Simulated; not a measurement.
## AlP (honeycomb monolayer): the gap up the ladder of methods

Aim: the gap of AlP (honeycomb monolayer) at several levels of theory on one structure, with the time that each takes.

Program: an electronic-structure code. Level of theory: density functionals, hybrids and G0W0, plane waves, PAW. Results are calculated unless marked as measured.

In doubt: masses and optical values from hybrid runs of this build are listed as unsure (step 6), which bears on the screening that GW takes from such a start.

## 1. Starting point

The cell holds 2 atoms: 1 Al and 1 P. Its edges and angles: a = 3.894 Å, b = 3.894 Å, c = 23.200 Å, α = 90.0°, β = 90.0°, γ = 120.0°. Vacuum lies along c.

The structure was relaxed with LDA. The runs that relaxed it are not among those shown. The Coulomb interaction is cut off across the vacuum.

## 2. LDA on the 6×6×1 mesh

Levels along a band path, at the cheap level, show where the edges lie and whether the meshes to come will hold them.

This step: DFT, LDA, plane waves, PAW; PAW set soft_1.

Contents of input.yaml:

```yaml
crystal:
  lattice:
    - [3.8935174208, 0.0, 0.0]
    - [-1.9467587104, 3.3718849965, 0.0]
    - [0.0, 0.0, 23.2]
  atoms:
    - { symbol: Al, position: [0.3333333333, 0.6666666667, 0.4996058918] }
    - { symbol: P, position: [0.6666666667, 0.3333333333, 0.5003941082] }
  periodic: [true, true, false]
kpoints:
  mp_grid: { grid: [6, 6, 1] }
  band_path:
    path:
      - [0, 0, 0]
      - [0.5, 0, 0]
      - [0.3333333333333, 0.3333333333333, 0]
      - [0, 0, 0]
    npoints: 10
hamiltonian:
  xc: lda
  pseudopotentials: { kind: paw, paw: { folder: soft_1 }, xc_functional: pbe }
scf:
  occupations: { method: fermi_dirac, width: 0.02 }
  n_extra_bands: 4
output:
  eigenvalues: true
  write_density: true
  write_potential: true
  elf: true
  volumetric_format: npy
```

The run is started by

```console
$ dft run input.yaml --threads 4 --pin off --max-ram 17510MiB --backend cpu --events-out ev --progress --plain --runs-dir out
```

Numbers of over 12 decimals in the logs are rounded to 6 here.

What it wrote:

```text
scf.n_extra_bands = 4 over 4 filled bands (N_el = 8.0): the run solves 8 bands
Engine: dft, aarch64-unknown-linux-gnu
Pseudopotentials: kind: paw
Pseudopotential: Al, paw, valence charge 3, recommended cutoff 420 eV (normal), soft_1/Al.paw
Pseudopotential: P, paw, valence charge 5, recommended cutoff 420 eV (normal), soft_1/P.paw
Functional definition: SPW92
  exchange = slater_x
  correlation = pw_c
Crystal: 2 atoms, lattice volume = 304.581 Å³
Basis set: ecut = 420 eV, 6005 PW (Γ)
Bands: 8, of which v1, the nominal top of the filled ones, is band 4 counted from 1 (3 counted from 0)
Symmetry: 6 space group operations
Space group: P3m1 (ITA 156), of the structure as read, at distance tolerance 6.7e-5 Å
k-points: 7 of 36 (time reversal used)
Non-local potential: Al, projectors of the file, l = 0: 2, l = 1: 2, l = 2: 1
Non-local potential: P, projectors of the file, l = 0: 2, l = 1: 2, l = 2: 1
PAW form: soft (Blöchl's): semilocal exchange-correlation on the pseudo side does not see the compensation charge
PAW frozen core: Al, regenerated for the run's functional, and the local potential with it (the file was generated under x = pbe(κ = 0.804, μ = 0.219515), c = pbe(β = 0.066725))
PAW frozen core: P, regenerated for the run's functional, and the local potential with it (the file was generated under x = pbe(κ = 0.804, μ = 0.219515), c = pbe(β = 0.066725))
PAW one-centre angular grid: Al, 110 points (default); XC on 64 Gauss nodes
PAW one-centre angular grid: P, 110 points (default); XC on 64 Gauss nodes
Initial density: superposition of atomic densities (neutral atoms: chi_scale 0, normalization atom)
Initial wavefunctions: pseudopotential atomic-orbital guess
Functional: x = slater, c = lda
SCF iter   1: F=—  HF=-1239.556970 eV  |F-HF|=—  |Δ(HF+E_count)|=         —  Δρ=2.02e-2  dr2=2.26e0  ethr=3.10e-3  ⟨swp⟩=12.6  Hψ=823  notcnv=0
preconditioner: auto → none  [insulator: Δε(μ)=2.734 eV  Ē_g=9.659 eV  σ=0.020 eV  W_gap=1.00  n_scr=10 (ndim 8)  ℏωp=6.0 eV  f_vac=0.735  D(μ)=0.00/eV (n_scr^D=0)  ε∞_Penn≈1.4]
SCF iter   2: F=—  HF=-1238.816552 eV  |F-HF|=—  |Δ(HF+E_count)|=   7.40e-1  Δρ=7.72e-3  dr2=1.51e-1  ethr=3.10e-3  ⟨swp⟩=4.6  Hψ=222  notcnv=0
SCF iter   3: F=—  HF=-1238.769757 eV  |F-HF|=—  |Δ(HF+E_count)|=   4.68e-2  Δρ=3.20e-3  dr2=2.79e-2  ethr=1.88e-3  ⟨swp⟩=2.9  Hψ=110  notcnv=0
SCF iter   4: F=—  HF=-1238.766251 eV  |F-HF|=—  |Δ(HF+E_count)|=   3.51e-3  Δρ=1.53e-3  dr2=2.08e-2  ethr=3.49e-4  ⟨swp⟩=3.7  Hψ=135  notcnv=0
SCF iter   5: F=—  HF=-1238.761222 eV  |F-HF|=—  |Δ(HF+E_count)|=   5.03e-3  Δρ=3.82e-4  dr2=5.68e-4  ethr=2.60e-4  ⟨swp⟩=2.9  Hψ=105  notcnv=0
SCF iter   6: F=—  HF=-1238.761191 eV  |F-HF|=—  |Δ(HF+E_count)|=   3.11e-5  Δρ=6.09e-5  dr2=1.15e-5  ethr=7.10e-6  ⟨swp⟩=3.4  Hψ=148  notcnv=0
SCF iter   7: F=—  HF=-1238.761195 eV  |F-HF|=—  |Δ(HF+E_count)|=   3.35e-6  Δρ=2.62e-5  dr2=2.09e-6  ethr=1.44e-7  ⟨swp⟩=2.9  Hψ=96  notcnv=0
SCF iter   8: F=-1238.761194 eV  HF=-1238.761194 eV  |F-HF|=2.44e-8  |Δ(HF+E_count)|=   3.15e-7  Δρ=4.00e-6  dr2=5.19e-8  ethr=1.25e-9  ⟨swp⟩=5.3  Hψ=364  notcnv=0
SCF 1 converged in 8 iterations: F = -1238.761194 eV  dr2 = 5.19e-8
[...]
NSCF: frozen V_eff on 31 k-points
WARN: The output density's exchange-correlation potential varies sharply where the density is thin. Do not read a vacuum level from v_tot or v_xc, or from such a field of the output density. On a cell that repeats whose density bears no net charge and no dipole along the vacuum's axis use v_es (v_loc + v_h of the components); under efield.dipole_correction with no amplitude use v_es + v_field, which holds any externa [...]
SCF converged after 8 iterations
Free energy (F): -1238.761194 eV
Harris-Foulkes:  -1238.761194 eV  (|F-HF|=2.44e-8)
Internal energy: -1238.761194 eV  (E = F + TS)
E sigma→0 (E₀):  -1238.761194 eV
Fermi energy:    -4.410215 eV
--- Per-component energies (eV) ---
  E_band       = -78.189346
  E_kinetic    = 90.603630
  E_local      = -2327.594711  (includes V_loc(G=0)·N_el)
  E_nonlocal   = 44.896770
  E_hartree    = 1107.668557
  E_xc         = -108.387556
  E_vxc        = -89.146450  (∫ρ·V_xc dr)
  E_paw        = -974.715645  (= ΣΔE_a)
  E_vpaw       = -12.288938  (= ΣTr[D̂ρ^β])
  E_aug_tail   = -0.000004  (compensation charges beyond the density's cutoff)
  E_ewald      = 928.594696
  E_core_change = 0.173068  (= ΣΔE_core)
  E_smearing   = -0.000000  (= −TS)
  E_closure    = 0.000000  (closes the sum)
  Σ components = -1238.761194   (vs F -1238.761194, Δ=0.00e0)
--- Band table (eV; the first three rows and the last of 7) ---
  k-point 0: bands = ["-16.2316", "-7.5361", "-6.4658", "-6.4658", "-3.1386", "-1.0818", "-0.9973", "-0.9973"]
  k-point 1: bands = ["-15.9784", "-7.9326", "-7.2557", "-6.7902", "-2.4170", "-1.2172 (-1.2172°)", "-0.3094", "-0.2207"]
  k-point 2: bands = ["-15.3290", "-9.9487", "-7.2923", "-6.4962", "-2.9576", "-1.9112", "-0.1777", "1.2443"]
  k-point 6: bands = ["-14.6299", "-10.6680", "-9.1428", "-5.5418", "-2.9439", "-0.2781", "0.4119", "0.7083"]
  ° read free of the cell's end (the report's vacuum.weakly_bound_levels)
```

Wall time 1.8 s (4 threads of Arm Neoverse V2, shared host); peak memory 0.41 GiB.

Numbers from this step:

- filled bands: 4
- gap: 2.271 eV
- valence top at: K
- conduction bottom at: M
- least direct gap: 2.597 eV
- cell height: 23.2 Å
- thickness between outer atoms: 0.01829 Å
- ionisation potential (top face): 5.566 eV
- electron affinity (top face): 3.295 eV

The gap is indirect, with the least direct gap 0.33 eV higher.

## 3. HSE06 on the 3×3×1 mesh

The screened hybrid is the usual rung above semilocal functionals: a quarter of exact exchange, cut off beyond a few ångström.

This step: DFT, HSE06, plane waves, PAW; PAW set soft_1.

Contents of input.yaml:

```yaml
crystal:
  lattice:
    - [3.8935174208, 0.0, 0.0]
    - [-1.9467587104, 3.3718849965, 0.0]
    - [0.0, 0.0, 23.2]
  atoms:
    - { symbol: Al, position: [0.3333333333, 0.6666666667, 0.4996058918] }
    - { symbol: P, position: [0.6666666667, 0.3333333333, 0.5003941082] }
  periodic: [true, true, false]
kpoints:
  mp_grid: { grid: [3, 3, 1] }
  band_path:
    path: [[0.0, 0.0, 0.0], [0.5, 0.0, 0.0], [0.3333333333, 0.3333333333, 0.0]]
    npoints: 1
hamiltonian:
  xc: hse06
  pseudopotentials: { kind: paw, paw: { folder: soft_1 } }
scf:
  occupations: { method: fixed }
  n_extra_bands: 4
  convergence: { dr2_threshold: 1.0e-10 }
output:
  eigenvalues: true
```

What it wrote:

```text
[...]
exact exchange: scf.exx.singularity resolves to wigner_seitz, which cuts the screened interaction at the faces of the exchange supercell's Wigner-Seitz cell, so that each pair interacts once, at the shortest of its separations (the periodic images that this leaves out come, for a point-like exchange hole, to about 0.001 eV on a filled level). The cut falls within the interaction's reach, and what an exchange supercel [...]
[...]
davidson cushion auto → on  (no smearing: the cushion is to keep the highest requested band from converging to the state above it; pin scf.eigensolver.cushion to override)
Crystal: 2 atoms, lattice volume = 304.581 Å³
Basis set: ecut = 420 eV, 6005 PW (Γ)
Bands: 8, of which v1, the nominal top of the filled ones, is band 4 counted from 1 (3 counted from 0)
[... 1 set-up line as in the run before ...]
[...]
k-points: 3 of 9 (time reversal used)
[...]
SCF 3 converged in 4 iterations: F = -1294.175316 eV  dr2 = 3.35e-11
hybrid outer 2: dexx = +3.194e-8 eV, tail = 1.23e-10 eV, Δε = 3.47e-4 eV (about 4.73e-6 eV left of the loop's levels)
the search or the solves at the SCF's close seem to have found levels that the self-consistency loop had missed (the run counts 1). By its estimate they hold under 1e-12 electrons; where the run keeps them, the occupations were computed again with them
NSCF: frozen V_eff on 3 k-points
hybrid SCF converged: 2 outer / 10 inner (+5 warm-up), last move |dexx| = 3.19e-8 eV, tail = 1.23e-10 eV
Stability not checked: this state was not tested for a lower state beside it, because the functional holds exact exchange (a hybrid, or Hartree-Fock), whose exchange loop this test does not read (fock_operator; see scf.lower_state_search)
Free energy (F): -1294.175316 eV
Frozen-core exchange: fock
[...]
Internal energy: -1294.175316 eV  (E = F + TS)
E sigma→0 (E₀):  -1294.175316 eV
Fermi energy:    -5.796697 eV
[...]
--- Band table (eV) ---
[...]
the weakly bound empty levels are not read free of the cell's end (exact_exchange)
```

Elapsed: 5.1 s, on 4 threads; peak memory 0.59 GiB; 16 s of CPU time.

Numbers from this step:

```yaml
gap: 3.283 eV
valence_top_at: K
conduction_bottom_at: M
least_direct_gap: 3.473 eV
cell_height: 23.2 Å
thickness_between_outer_atoms: 0.01829 Å
ionisation_potential_top_face: 5.824 eV
electron_affinity_top_face: 2.542 eV
exact_exchange_fraction: 0.25
```

The gap stands +1.01 eV against LDA.

## 4. PBE0 on the 3×3×1 mesh

PBE0 keeps its quarter of exact exchange at all distances, which suits crystals with ε∞ near 4 best.

This step: DFT, PBE0, plane waves, PAW; PAW set soft_1.

input.yaml, as its differences from that of step 3:

```diff
@@ -15,3 +15,3 @@
 hamiltonian:
-  xc: hse06
+  xc: pbe0
   pseudopotentials: { kind: paw, paw: { folder: soft_1 } }
@@ -20,3 +20,2 @@
   n_extra_bands: 4
-  convergence: { dr2_threshold: 1.0e-10 }
 output:
```

What it wrote:

```text
[...]
Crystal: 2 atoms, lattice volume = 304.581 Å³
Basis set: ecut = 420 eV, 6005 PW (Γ)
Bands: 8, of which v1, the nominal top of the filled ones, is band 4 counted from 1 (3 counted from 0)
[... 1 set-up line as in the run before ...]
[...]
k-points: 3 of 9 (time reversal used)
[...]
SCF 3 converged in 2 iterations: F = -1294.523149 eV  dr2 = 5.16e-8
[...]
Free energy (F): -1294.523149 eV
Frozen-core exchange: fock
[...]
Internal energy: -1294.523149 eV  (E = F + TS)
E sigma→0 (E₀):  -1294.523149 eV
Fermi energy:    -6.166932 eV
[...]
--- Band table (eV) ---
[...]
the weakly bound empty levels are not read free of the cell's end (exact_exchange)
```

It took 5.1 s on 4 threads; peak memory 0.58 GiB; 16 s of CPU time.

This step gave:

| Quantity | Value |
| --- | --- |
| gap | 4.005 eV |
| valence top at | K |
| conduction bottom at | M |
| least direct gap | 4.198 eV |
| ionisation potential (top face) | 6.195 eV |
| electron affinity (top face) | 2.190 eV |

The gap stands +1.73 eV against LDA.

## 5. G0W0@LDA, 6×6×1 mesh, 590 empty bands, screening to 90 eV, PAW set soft_1 files

G0W0 replaces the xc potential by the self-energy, built once from these orbitals. Only a window of levels is corrected, while the sums run over the empty bands that the input names. This step takes PAW set soft_1 files.

This step: G0W0 on LDA, plane waves, PAW; PAW set soft_1.

Contents of input.yaml:

```yaml
crystal:
  lattice:
    - [3.8935174208, 0.0, 0.0]
    - [-1.9467587104, 3.3718849965, 0.0]
    - [0.0, 0.0, 23.2]
  atoms:
    - { symbol: Al, position: [0.3333333333, 0.6666666667, 0.4996058918] }
    - { symbol: P, position: [0.6666666667, 0.3333333333, 0.5003941082] }
  periodic: [true, true, false]
kpoints:
  mp_grid: { grid: [6, 6, 1] }
hamiltonian:
  xc: lda
  pseudopotentials: { kind: paw, paw: { folder: soft_1 }, xc_functional: pbe }
scf:
  occupations: { method: fixed }
  convergence: { dr2_threshold: 1.0e-10 }
gw:
  n_empty_bands: 590
  ecut_chi: 90.0
  qp_bands: [v2, c2]
  qp_kpoints: band_edges
  screening: { model: contour_deformation }
```

What it wrote:

```text
[...]
Crystal: 2 atoms, lattice volume = 304.581 Å³
Basis set: ecut = 420 eV, 6005 PW (Γ)
Bands: 8, of which v1, the nominal top of the filled ones, is band 4 counted from 1 (3 counted from 0)
[... 1 set-up line as in the run before ...]
[...]
k-points: 7 of 36 (time reversal used)
[...]
1     6     -1.2172    -3.7427    -3.1169    -7.5700  0.7697    -0.4905    -0.5068  root
[...]
6     3     -9.1429   -15.4258     2.4112   -12.1558  0.6779   -10.0417   -10.0018  root
     6     4     -5.5419   -14.1008     1.1636   -12.0598  0.7212    -6.4430    -6.4193  root
     6     5     -2.9439    -4.8687    -3.3291    -8.9289  0.7456    -2.1965    -2.2128  root
     6     6     -0.2781    -2.9276    -3.4184    -7.0203  0.7558     0.4212     0.3960  root
[key lines of the parts left out:]
SCF converged after 11 iterations
Free energy (F): -1238.761194 eV
Fermi energy:    -5.541864 eV
```

The job ended after 4.1 min (4 threads; peak memory 5.9 GiB).

This step gave:

| Quantity | Value |
| --- | --- |
| bands summed | 594 |
| plane waves in the screening matrix | 533 |
| G0W0 gap on the mesh | 4.078 eV |
| k of the valence top | 0.3333, 0.3333, 0 |
| k of the conduction bottom | 0, -0.5, 0 |
| starting gap on the mesh | 2.271 eV |
| least direct G0W0 gap on the computed points | 4.207 eV |

The gap on the mesh goes from 2.27 eV to 4.08 eV, a correction of +1.81 eV. Between the two edge states, bare exchange in place of the xc potential would open the gap by 6.47 eV, and correlation takes back 4.67 eV.

## 6. G0W0@HSE06, 6×6×1 mesh, 274 empty bands, screening to 54 eV, PAW set soft_1 files

One-shot GW remembers its start. Another functional's orbitals and levels show by how much. Bands and cutoff are not those of the step before, so part of the change comes from them.

This step: G0W0 on HSE06, plane waves, PAW; PAW set soft_1.

input.yaml, the sections that differ from step 5:

```yaml
hamiltonian:
  xc: hse06
  pseudopotentials: { kind: paw, paw: { folder: soft_1 } }
scf:
  occupations: { method: fixed }
gw:
  n_empty_bands: 274
  ecut_chi: 54.0
  qp_bands: [v2, c2]
  qp_kpoints: band_edges
  screening: { model: contour_deformation }
# crystal, kpoints: as in step 5
```

What it wrote:

```text
[...]
Crystal: 2 atoms, lattice volume = 304.581 Å³
Basis set: ecut = 420 eV, 6005 PW (Γ)
Bands: 8, of which v1, the nominal top of the filled ones, is band 4 counted from 1 (3 counted from 0)
[... 1 set-up line as in the run before ...]
[...]
k-points: 7 of 36 (time reversal used)
[...]
1     5     -1.6788    -5.4846    -2.9373    -9.1237  0.8015    -0.9677    -0.9771  root
     1     6     -0.6638    -3.1464    -2.4005    -6.1103  0.8300    -0.0947    -0.1004  root
[...]
6     3     -9.6850   -15.5337     2.1806   -12.8279  0.7323   -10.2190   -10.2101  root
     6     4     -5.8335   -14.1695     1.1813   -12.3744  0.7706    -6.4543    -6.4473  root
     6     5     -2.3325    -4.5948    -2.9069    -8.1221  0.7917    -1.7049    -1.7122  root
     6     6      0.3704    -2.8251    -2.8985    -6.2647  0.8004     0.9196     0.9115  root
[key lines of the parts left out:]
Free energy (F): -1294.326508 eV
Fermi energy:    -5.833471 eV
```

Elapsed: 2.4 min, on 4 threads; peak memory 2.3 GiB.

This step gave:

- bands summed: 278
- plane waves in the screening matrix: 285
- G0W0 gap on the mesh: 4.637 eV
- k of the valence top: 0.3333, 0.3333, 0
- k of the conduction bottom: 0, -0.5, 0
- starting gap on the mesh: 3.268 eV
- least direct G0W0 gap on the computed points: 4.735 eV

Against the run with 6×6×1 mesh, 590 empty bands, screening to 90 eV, PAW set soft_1 files on LDA, the gap moves by +0.56 eV, while the start moved by +1.00 eV.

## 7. All levels together

Times are wall times on 4 threads of Arm Neoverse V2, shared host, good to a factor of about two. G0W0 rows are gaps on the mesh, lowered by the amount that the mesh misses the start's edges, a rough step that assumes the same correction there, and left as they are where G0W0 moved an edge. Each GW time includes its own self-consistent start, and the row with a band path holds that path's cost.

```tsv
level	mesh	empty bands, cutoff	gap (eV)	least direct gap (eV)	time
LDA	6×6×1	-	2.27	2.60	1.8 s
HSE06	3×3×1	-	3.28	3.47	5.1 s
PBE0	3×3×1	-	4.01	4.20	5.1 s
G0W0@LDA	6×6×1	590, 90 eV	4.08	-	4.1 min
G0W0@HSE06	6×6×1	274, 54 eV	4.64	-	2.4 min
```

## 8. Results

* LDA: 2.27 eV
* HSE06: 3.28 eV
* PBE0: 4.01 eV
* G0W0@LDA: 4.08 eV (594 bands)
* G0W0@HSE06: 4.64 eV (278 bands)
* how G0W0 is read: gap on the mesh, lowered by the amount that the mesh misses the start's edges, a rough step that assumes the same correction there
* known limits: not at the basis limit; coarse mesh for a sheet

In words: The lowest rung within 0.25 eV of G0W0@LDA is PBE0 (4.01 eV), though that yardstick moves with the start of G0W0. Of the functionals, PBE0 lies nearest G0W0@LDA (−0.07 eV), at 0.021 times its time. The G0W0 values span 0.56 eV over their starting points, which themselves span 1.00 eV; the highest and lowest are at different counts of bands, so the spread is not like for like. PBE0 lies 0.72 eV above HSE06, from the long-range exchange that HSE06 screens away. The G0W0 rows differ in bands and cutoff, so their differences hold a basis part of either sign. Bands and cutoff are finite, so the gap is not at the basis limit. The miss can reach some tenths of an eV and take either sign; the mesh is an error of its own. The mesh in the plane is coarse for a sheet; gap and any exciton binding can still move on denser ones.

[Paths, hosts, dates, memory and timing lines, banners, echoed tables and standing remarks are left out of the program output.]

[Logs are printed without paths, hosts, clocks, repeated set-up lines and the standing remarks that a program may print on its own settings, such as how far it seeks lower states.]

[Runs of the session that timed out or met a known fault of the program may be left out.]

[Cells called generated may have been cut or substituted from an entry of the Crystallography Open Database or the Materials Project.]

[Hosts, paths, dates, database ids (printed as entryN), source tags and the programs' standing remarks are cut or masked in the printed files.]
